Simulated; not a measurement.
# Lattice dynamics of SnGe (model cell, started as rocksalt type)

How does SnGe (model cell, started as rocksalt type) vibrate, and is this structure a minimum?

Method: DFT PBEsol, scalar-relativistic, plane waves, PAW; PAW set soft_1.

The structure was built from a prototype and need not be the compound's stable phase.

**1. Starting point**

Symmetry: Fm-3m, No. 225, cubic system. Conventional cell: a = 5.460 Å, b = 5.460 Å, c = 5.460 Å, α = 90.00°, β = 90.00°, γ = 90.00°. Ge has 6 Sn at 2.73 Å nearest. Sn has 6 Ge at 2.73 Å nearest. Farther neighbours are not listed.

**2. Rough relaxation**

The start is far from rest, so a relaxation with loose tolerances brings it close first.

Contents of input.yaml:

```yaml
crystal:
  lattice:
    - [0.0, 2.73, 2.73]
    - [2.73, 0.0, 2.73]
    - [2.73, 2.73, 0.0]
  atoms:
    - { symbol: Ge, position: [0.0, 0.0, 0.0] }
    - { symbol: Sn, position: [0.5, 0.5, 0.5] }
kpoints:
  mp_grid: { grid: [6, 6, 6] }
hamiltonian:
  xc: pbesol
  pseudopotentials: { kind: paw, paw: { folder: soft_1 }, xc_functional: pbe }
scf:
  occupations: { method: gaussian, width: 0.1 }
output:
  forces: true
  stress: true
  eigenvalues: true
relax:
  adjacent_minimum: "off"
  f_tol: 0.05
  max_steps: 80
  cell: { stress_tol: 0.5 }
```

On the command line:

```sh
$ dft run input.yaml --threads 4 --pin off --max-ram 10240MiB --backend cpu --events-out ev --progress --plain --runs-dir out
```

Numbers of over 12 decimals in the logs are rounded to 6 here.

What it wrote:

```text
The last accepted step is kept in <dir> (removed where the run ends without a failure and the disk answers)
Engine: dft, aarch64-unknown-linux-gnu
Pseudopotentials: kind: paw
Pseudopotential: Ge, paw, valence charge 14, recommended cutoff 420 eV (normal), soft_1/Ge.paw
Pseudopotential: Sn, paw, valence charge 14, recommended cutoff 420 eV (normal), soft_1/Sn.paw
Functional definition: PBEsol
[...]
--- Relaxed structure (2 steps of the walk, 2 accepted, 1 SCFs on fresh bases) ---
  F+E_penalty+E_count = -10203.07311844 eV   max|allowed force component| = 2.025e-29 eV/Å   (the final SCF, on the basis selected at the relaxed cell)
  cell:  # Å, volume = 46.9390 Å³
    - [0, 2.863088, 2.863088]
    - [2.863088, 0, 2.863088]
    - [2.863088, 2.863088, 0]
  atoms:
    - { symbol: Ge, position: [0, 0, 0] }
    - { symbol: Sn, position: [0.5, 0.5, 0.5] }
[key lines of the parts left out:]
SCF converged after 4 iterations
Free energy (F): -10203.073118 eV
Fermi energy:    10.399541 eV
P = ⅓ Tr σ = -0.2466 GPa (-2.466 kbar)
```

Wall time 1 s (4 threads of Arm Neoverse V2, shared host); peak memory 0.32 GiB; 3.1 s of CPU time.

Relaxation path:

```
step  energy less that of the first step (eV)  largest force component (eV/Å)  pressure (GPa)  volume (Å³)
   1                                   0.0000                          0.0000           12.07        40.69
   2                                  -0.1988                          0.0000           -0.26        46.94
  3*                                  -0.1997                          0.0000           -0.25        46.94
```

Relaxation steps marked * repeat the geometry before them on a plane-wave basis chosen anew for their cell, so energy and pressure can jump there.

Forces are held to the 48 operations that the run works with; a distortion that breaks them can't arise in this run.

```
conventional cell, symmetrised  before  after   change
                         a (Å)   5.460  5.726   +4.9 %
                         b (Å)   5.460  5.726   +4.9 %
                         c (Å)   5.460  5.726   +4.9 %
              volume (Å³/atom)   20.35  23.47  +15.3 %
```

Final coordinates:

```xyz
2
Lattice="0.0000 2.8631 2.8631 2.8631 0.0000 2.8631 2.8631 2.8631 0.0000" Properties=species:S:1:pos:R:3 pbc="T T T"
Ge    0.0000    0.0000    0.0000
Sn    2.8631    2.8631    2.8631
```

This step gave:

```yaml
pressure: -0.2466 GPa
volume_per_atom: 23.47 Å³
gap_on_the_k_mesh: 0 eV
```

In this step the volume went from 20.35 to 23.47 Å³/atom.

**3. Bringing the structure to rest**

The cell and atoms are relaxed, since residual forces and stress would shift the frequencies.

input.yaml, the sections that differ from step 2:

```yaml
crystal:
  lattice:
    - [0.0, 2.8630875, 2.8630875]
    - [2.8630875, 0.0, 2.8630875]
    - [2.8630875, 2.8630875, 0.0]
  atoms:
    - { symbol: Ge, position: [0.0, 0.0, 0.0] }
    - { symbol: Sn, position: [0.5, 0.5, 0.5] }
kpoints:
  mp_grid: { grid: [12, 12, 12] }
relax:
  adjacent_minimum: "off"
  f_tol: 0.005
  max_steps: 80
  cell: { stress_tol: 0.05 }
# hamiltonian, scf, output: as in step 2
```

What it wrote:

```text
[...]
Crystal: 2 atoms, lattice volume = 46.939 Å³
Basis set: ecut = 420 eV, 941 PW (Γ), exchange–correlation on 60×60×60 points (8 copies of the dense FFT grid, shifted against one another)
Bands: 18, of which v1, the nominal top of the filled ones, is band 14 counted from 1 (13 counted from 0)
Symmetry: 48 space group operations
[...]
k-points: 72 of 1728
[...]
k-point 71: bands = [... 10 lower, 2.5491, 3.6470, 6.2338, 6.2338, 12.8971, 13.2802, 17.1050, 17.1050]
--- Relaxed structure (3 steps of the walk, 3 accepted, 1 SCFs on fresh bases) ---
[...]
cell:  # Å, volume = 46.4149 Å³
    - [0, 2.852391, 2.852391]
    - [2.852391, 0, 2.852391]
    - [2.852391, 2.852391, 0]
  atoms:
    - { symbol: Ge, position: [0, 0, 0] }
    - { symbol: Sn, position: [0.500000, 0.500000, 0.500000] }
[key lines of the parts left out:]
SCF converged after 6 iterations
Free energy (F): -10203.106317 eV
Fermi energy:    10.456686 eV
P = ⅓ Tr σ = -0.0117 GPa (-0.117 kbar)
```

It took 3.2 s on 4 threads; peak memory 0.4 GiB.

The steps of the relaxation:

```
step  energy less that of the first step (eV)  largest force component (eV/Å)  pressure (GPa)  volume (Å³)
   1                                   0.0000                          0.0000           -0.73        46.94
   2                                  -0.0007                          0.0000            0.53        46.04
   3                                  -0.0013                          0.0000           -0.01        46.41
  4*                                  -0.0012                          0.0000           -0.01        46.41
```

Relaxation steps marked * repeat the geometry before them on a plane-wave basis chosen anew for their cell, so energy and pressure can jump there.

The run keeps the 48 symmetry operations that it works with, so distortions that break them were not tested.

```
conventional cell, symmetrised  before  after  change
                         a (Å)   5.726  5.705  -0.4 %
                         b (Å)   5.726  5.705  -0.4 %
                         c (Å)   5.726  5.705  -0.4 %
              volume (Å³/atom)   23.47  23.21  -1.1 %
```

The relaxed structure:

```cif
data_structure
_symmetry_space_group_name_H-M 'P 1'
_symmetry_Int_Tables_number 1
_cell_length_a 4.0339
_cell_length_b 4.0339
_cell_length_c 4.0339
_cell_angle_alpha 60.000
_cell_angle_beta 60.000
_cell_angle_gamma 60.000
_cell_volume 46.41
loop_
_atom_site_label
_atom_site_type_symbol
_atom_site_fract_x
_atom_site_fract_y
_atom_site_fract_z
_atom_site_occupancy
Ge1 Ge 0.00000 0.00000 0.00000 1
Sn2 Sn 0.50000 0.50000 0.50000 1
```

Numbers from this step:

```yaml
pressure: -0.01167 GPa
volume_per_atom: 23.21 Å³
```

In this step the volume went from 23.47 to 23.21 Å³/atom.

**4. Relaxing to small forces for the phonons**

Phonons need a cell at rest on their own settings, so the relaxation is repeated with tight tolerances on forces and stress on the k mesh and occupations of the first response run.

input.yaml, the sections that differ from step 3:

```yaml
crystal:
  lattice:
    - [0.0, 2.8523912626, 2.8523912626]
    - [2.8523912626, 0.0, 2.8523912626]
    - [2.8523912626, 2.8523912626, 0.0]
  atoms:
    - { symbol: Ge, position: [0.0, 0.0, 0.0] }
    - { symbol: Sn, position: [0.5, 0.5, 0.5] }
scf:
  occupations: { method: methfessel_paxton, width: 0.2 }
relax:
  adjacent_minimum: "off"
  f_tol: 0.001
  max_steps: 60
  cell: { stress_tol: 0.01 }
# kpoints, hamiltonian, output: as in step 3
```

What it wrote:

```text
[...]
Crystal: 2 atoms, lattice volume = 46.415 Å³
Basis set: ecut = 420 eV, 893 PW (Γ), exchange–correlation on 54×54×54 points (8 copies of the dense FFT grid, shifted against one another)
Bands: 18, of which v1, the nominal top of the filled ones, is band 14 counted from 1 (13 counted from 0)
Symmetry: 48 space group operations
[...]
k-points: 72 of 1728
[...]
k-point 71: bands = [... 10 lower, 2.5536, 3.6511, 6.2371, 6.2371, 12.9033, 13.2862, 17.1104, 17.1104]
--- Relaxed structure (2 steps of the walk, 2 accepted, 1 SCFs on fresh bases) ---
[...]
cell:  # Å, volume = 46.3995 Å³
    - [0, 2.852075, 2.852075]
    - [2.852075, 0, 2.852075]
    - [2.852075, 2.852075, 0]
  atoms:
    - { symbol: Ge, position: [0, 0, 0] }
    - { symbol: Sn, position: [0.5, 0.5, 0.5] }
[key lines of the parts left out:]
SCF converged after 7 iterations
Free energy (F): -10203.103229 eV
Fermi energy:    10.458772 eV
P = ⅓ Tr σ = 0.0090 GPa (0.090 kbar)
```

It took 2.5 s on 4 threads; peak memory 0.39 GiB; 8.7 s of CPU time.

Little changed from the start: no atom moved by 0.005 Å and no cell edge by 0.1 %.

This step gave:

```
pressure        : 0.009032 GPa
volume per atom : 23.20 Å³
```

The forces vanish by symmetry and the pressure is 0.009 GPa, within the tolerances set. The cell now holds 23.20 Å³/atom.

**5. Zone-centre response**

The zone centre comes first: it holds the modes that light can see, as far as symmetry allows. No field response is asked, since the mesh shows no gap.

input.yaml, the sections that differ from step 4:

```yaml
crystal:
  lattice:
    - [0.0, 2.8520754066, 2.8520754066]
    - [2.8520754066, 0.0, 2.8520754066]
    - [2.8520754066, 2.8520754066, 0.0]
  atoms:
    - { symbol: Ge, position: [0.0, 0.0, 0.0] }
    - { symbol: Sn, position: [0.5, 0.5, 0.5] }
output:
  eigenvalues: true
phonons:
  method: dfpt
# kpoints, hamiltonian, scf: as in step 4
# relax: removed
```

What it wrote:

```text
[...]
Crystal: 2 atoms, lattice volume = 46.399 Å³
Basis set: ecut = 420 eV, 893 PW (Γ), exchange–correlation on 54×54×54 points (8 copies of the dense FFT grid, shifted against one another)
Bands: 18, of which v1, the nominal top of the filled ones, is band 14 counted from 1 (13 counted from 0)
Symmetry: 48 space group operations
k-points: 163 of 1728 (irreducible under 8 space group operations, time reversal used)
[...]
SCF iter   1: F=—  HF=-10203.123753 eV  |F-HF|=—  |Δ(HF+E_count)|=         —  Δρ=1.70e-2  dr2=1.23e-1  ethr=3.10e-3  ⟨swp⟩=5.6  Hψ=14307  notcnv=0
[...]
SCF iter  11: F=-10203.103229 eV  HF=-10203.103229 eV  |F-HF|=0.00e0  |Δ(HF+E_count)|=    0.00e0  S|Δr|=    0.00e0  Δρ=1.41e-8  dr2=5.63e-14  ethr=1.00e-12  ⟨swp⟩=5.8  Hψ=11434  notcnv=0
SCF 1 converged in 11 iterations: F = -10203.103229 eV  dr2 = 5.63e-14
[...]
DFPT response loops at Γ: preconditioner auto → Kerker (q_TF=auto, 2.508 Å⁻¹) (partly filled bands, converged f_vac=0.000); β = 1.00, the filter's whole step (`scf.mixing.beta` (0.50) is not read by the response loops under this deck's `scf.mixing.preconditioner`; to damp them name `kerker` or `kerker_dos`, under which they read `scf.mixing.beta`, and type it under 1.00, their step now; both keys bind the ground state too); Broyden in place of MSR1
SCF converged after 11 iterations
[...]
Free energy (F): -10203.103229 eV
[...]
Internal energy: -10203.101960 eV  (E = F + TS)
E sigma→0 (E₀):  -10203.102912 eV
Entropy (-TS):   -0.001270 eV (-0.635 meV/atom)
Fermi energy:    10.458772 eV
[...]
--- Band table (eV; the first three rows and the last of 163) ---
  k-point 0: bands = [... 10 lower, -1.5639, 9.9528, 10.6243, 10.6243, 10.6243, 16.6574, 16.6574, 16.6574]
  k-point 1: bands = [... 10 lower, -1.4697, 8.8264, 10.6277, 10.6277, 11.5020, 16.0968, 16.0968, 16.1704]
  k-point 2: bands = [... 10 lower, -1.1876, 7.3275, 10.6528, 10.6528, 12.2191, 15.0823, 15.0823, 15.4995]
  k-point 162: bands = [... 10 lower, 2.5536, 3.6511, 6.2371, 6.2371, 12.9033, 13.2862, 17.1104, 17.1104]
--- Phonons (Γ-DFPT): 2 representative perturbations + reference, on 163 of 1728 k-points (Σ response iterations 6) ---
  k mesh reduced under 8 symmetry operations, with k and −k counted as one. Each operation leaves every solved perturbation unchanged. A smaller set is not used because it would not reduce the number of displacements times k-points to solve
  ASR residual: 1.521e-5 → 0.000e0 eV/Å²; symmetrization residual: 7.933e-6 eV/Å²
  ASR residual per site (eV/Å²): 1.52e-5 4.58e-6
  Γ frequencies (cm⁻¹): 0.00 0.00 0.00 137.25 137.25 137.25
  non-analytic LO–TO correction: not included (Born effective charges unavailable; polar crystals: no LO–TO splitting at Γ)
```

Run time: 9.2 s. Hardware: 4 threads; peak memory 0.68 GiB.

Numbers from this step:

- sum-rule residual before enforcement: 1.52e-5 eV/Å²
- point group: m-3m
- highest optical mode at the zone centre (no LO-TO term): 137.2 cm⁻¹
- lowest optical zone-centre mode: 137.2 cm⁻¹

Patterns of degenerate modes are one choice out of their space. Modes at Γ, with each element's share of the kinetic energy:

```
mode  frequency (cm⁻¹)  symmetry  Ge %  Sn %
   1               0.0  acoustic    38    62
   2               0.0  acoustic    38    62
   3               0.0  acoustic    38    62
   4             137.2       T1u    62    38
   5             137.2       T1u    62    38
   6             137.2       T1u    62    38
```

Displacements in mode 4 (137.2 cm⁻¹), the largest set to 1:
```
Ge1  0.00  0.00  1.00
Sn2  0.00  0.00 -0.61
```

Before it was imposed, the acoustic sum rule was missed by 1.5e-5 eV/Å². Small misses are needed for a sound result but don't prove that mesh and cutoff are converged. The lowest optical mode is real, 137 cm⁻¹.

(Continued in part 2 of 2.)

[Logs are printed without paths, hosts, clocks, repeated set-up lines and the standing remarks that a program may print on its own settings, such as how far it seeks lower states.]

[Hosts, paths, dates, database ids (printed as entryN), source tags and the programs' standing remarks are cut or masked in the printed files.]
